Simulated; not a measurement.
# Calculated records

## Simulated STM of 1 layer of CaS on Ag(100)

The cell holds 10 atoms: 8 Ag, 1 S and 1 Ca. Cell: a = 4.023 Å, b = 4.023 Å, c = 25.735 Å, α = 90.0°, β = 90.0°, γ = 90.0°. Vacuum lies along c.

```xyz
10
Lattice="4.0234 0.0000 0.0000 0.0000 4.0234 0.0000 0.0000 0.0000 25.7350" Properties=species:S:1:pos:R:3
Ag    0.0000    2.0117    8.5000
Ag    2.0117    0.0000    8.5000
Ag    0.0000    0.0000   10.5450
Ag    2.0117    2.0117   10.5450
Ag    0.0000    2.0117   12.6246
Ag    2.0117    0.0000   12.6246
Ag    0.0000    0.0000   14.5399
Ag    2.0117    2.0117   14.9610
S     2.0117    2.0117   17.6117
Ca    0.0000    0.0000   17.4658
```

- method: plane-wave DFT, PBE-D3(BJ), built-in PAW; Tersoff-Hamann images (and 2 further levels or steps)
- program: unnamed code
- settings of one run: cutoff 420 eV, 16×16×1 k-mesh, Fermi-Dirac occupations, smearing width 0.05 eV, surface 1 layer of CaS on Ag(100), biases (-0.1, -0.5, -1, 0.1, 0.5, 1) V, heights (2.5, 4) Å, PAW set soft 2
- cost: 4 runs, 4.1 min in all on 4 threads of Intel Xeon Platinum 8375C at 2.90GHz (Ice Lake), shared host (the runs of this entry)
- notes: The program’s warnings: xc potential rough in thin density. Windows of 0.1 eV or less hold few states of the mesh, so their images are sensitive to sampling. The metal is strained in the plane to fit the layer, and one registry was run. Spin-orbit coupling is left out, which matters for the bands of elements this heavy.
- work function: 3.24 eV
- filled states, sample bias -0.1 V, setpoint the mean density at 2.5 Å: corrugation 0.54 Å, highest over S
- filled states, sample bias -0.1 V, setpoint the mean density at 4 Å: corrugation 0.23 Å, highest over S
- filled states, sample bias -0.5 V, setpoint the mean density at 2.5 Å: corrugation 0.78 Å, highest over S
- filled states, sample bias -0.5 V, setpoint the mean density at 4 Å: corrugation 0.48 Å, highest over S
- filled states, sample bias -1 V, setpoint the mean density at 2.5 Å: corrugation 0.78 Å, highest over S
- filled states, sample bias -1 V, setpoint the mean density at 4 Å: corrugation 0.48 Å, highest over S
- empty states, sample bias +0.1 V, setpoint the mean density at 2.5 Å: corrugation 0.15 Å, highest over S
- empty states, sample bias +0.1 V, setpoint the mean density at 4 Å: corrugation 0.023 Å, highest over S
- empty states, sample bias +0.5 V, setpoint the mean density at 2.5 Å: corrugation 0.19 Å, highest over S
- empty states, sample bias +0.5 V, setpoint the mean density at 4 Å: corrugation 0.035 Å, highest over S
- empty states, sample bias +1 V, setpoint the mean density at 2.5 Å: corrugation 0.26 Å, highest over S
- empty states, sample bias +1 V, setpoint the mean density at 4 Å: corrugation 0.062 Å, highest over S

The bright spots lie over S in the filled states and over S in the empty states, with corrugations from 0.023 to 0.78 Å. Between 3 and 5 Å the density falls as exp(−2κz) with κ from 0.83 to 1.08 Å⁻¹, so the current drops by a factor of 5.3 to 8.8 per ångström.

[Logs are printed without paths, hosts, clocks, repeated set-up lines and the standing remarks that a program may print on its own settings, such as how far it seeks lower states.]

[Hosts, paths, dates, database ids (printed as entryN), source tags and the programs' standing remarks are cut or masked in the printed files.]
